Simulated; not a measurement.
# Mg2C (model cell, started as antifluorite): heat capacity C_V against temperature, fitted and tested on a withheld row

System: Mg2C (model cell, started as antifluorite), 1 C and 2 Mg in the cell, space group Fm-3m. Cell as run: a = 3.788, b = 3.788, c = 3.788 Å, angles 60.0, 60.0, 60.0°, 3 atoms. From the study “Mg2C (model cell, started as antifluorite): from the cell to its phonons”.

Method: DFT LDA, scalar-relativistic, plane waves, PAW. Settings shared by all rows: cutoff 420 eV, 8×8×8 k-mesh, 4×4×4 q-mesh, fixed occupations. The program's warnings: field response mesh resolution and phonon interpolation lacks quadrupole term. Without the field, the optical modes at Γ span 383 to 421 cm⁻¹. With the macroscopic field of the longitudinal modes the top of the zone-centre spectrum lies at 582 cm⁻¹, against 421 cm⁻¹ without it. The starting cell was built on a prototype and not taken from a measurement, so the phase need not exist. These are harmonic frequencies at zero temperature: anharmonic shifts, linewidths and thermal expansion are left out.

Harmonic thermodynamic functions per atom, from the density of states. Interpolated from a 4×4×4 q mesh.

The table, with one value held back:

| temperature (K) | heat capacity C_V (J/mol-atom/K) |
| --- | --- |
| 0 | 0.00 |
| 50 | 1.54 |
| 100 | 6.26 |
| 200 | 15.21 |
| 300 | 19.62 |
| 400 | 21.69 |
| 500 | 22.78 |
| 600 | 23.40 |
| 700 | 23.80 |
| 800 | ? |
| 900 | 24.24 |
| 1000 | 24.37 |

Q: What heat capacity C_V should the row at temperature = 800 K hold? Fit a suitable law to the other rows.

**Law.** At high temperature the harmonic heat capacity approaches 3R as C_V = 3R (1 − Θ²/20T² + b/T⁴), a parabola in 1/T², with Θ the second-moment Debye temperature. Only rows above 0.85 × 3R are used. In symbols, C_V = c0 + c1 w + c2 w², w = 10⁴/T², with heat capacity C_V in J/mol-atom/K.

**Fit.** Least squares on 6 rows gives c0 = 24.9384, c1 = -57.7637 and c2 = 92.8008.

| temperature (K) | w | computed | fit | computed − fit |
| --- | --- | --- | --- | --- |
| 400 | 0.0625 | 21.69 | 21.691 | -0.001 |
| 500 | 0.04 | 22.78 | 22.776 | 0.004 |
| 600 | 0.027778 | 23.40 | 23.405 | -0.005 |
| 700 | 0.020408 | 23.80 | 23.798 | 0.002 |
| 900 | 0.012346 | 24.24 | 24.239 | 0.001 |
| 1000 | 0.01 | 24.37 | 24.370 | 0.000 |

The intercept, 24.94, stands against 3R = 24.94 J/(mol K). From the linear term, Θ = √(−20 × 10⁴ c1 / c0) = 681 K.

**Prediction.** At temperature = 800 K, w = 0.015625, so the law predicts 24.058 J/mol-atom/K. The computed value is 24.06 J/mol-atom/K, within one unit of its last digit of the prediction. The row lies between fitted rows, so this is an interpolation. The miss is of the size of the rounding of the printed values.

The run (DFPT phonons and Raman tensors, LDA, Mg2C, 3 atoms, k-mesh 8×8×8, cutoff 420 eV, q-mesh 4×4×4) took 3.8 min on 4 threads of Arm Neoverse V2, shared host.

[Hosts, paths, dates, database ids (printed as entryN), source tags and the programs' standing remarks are cut or masked in the printed files.]
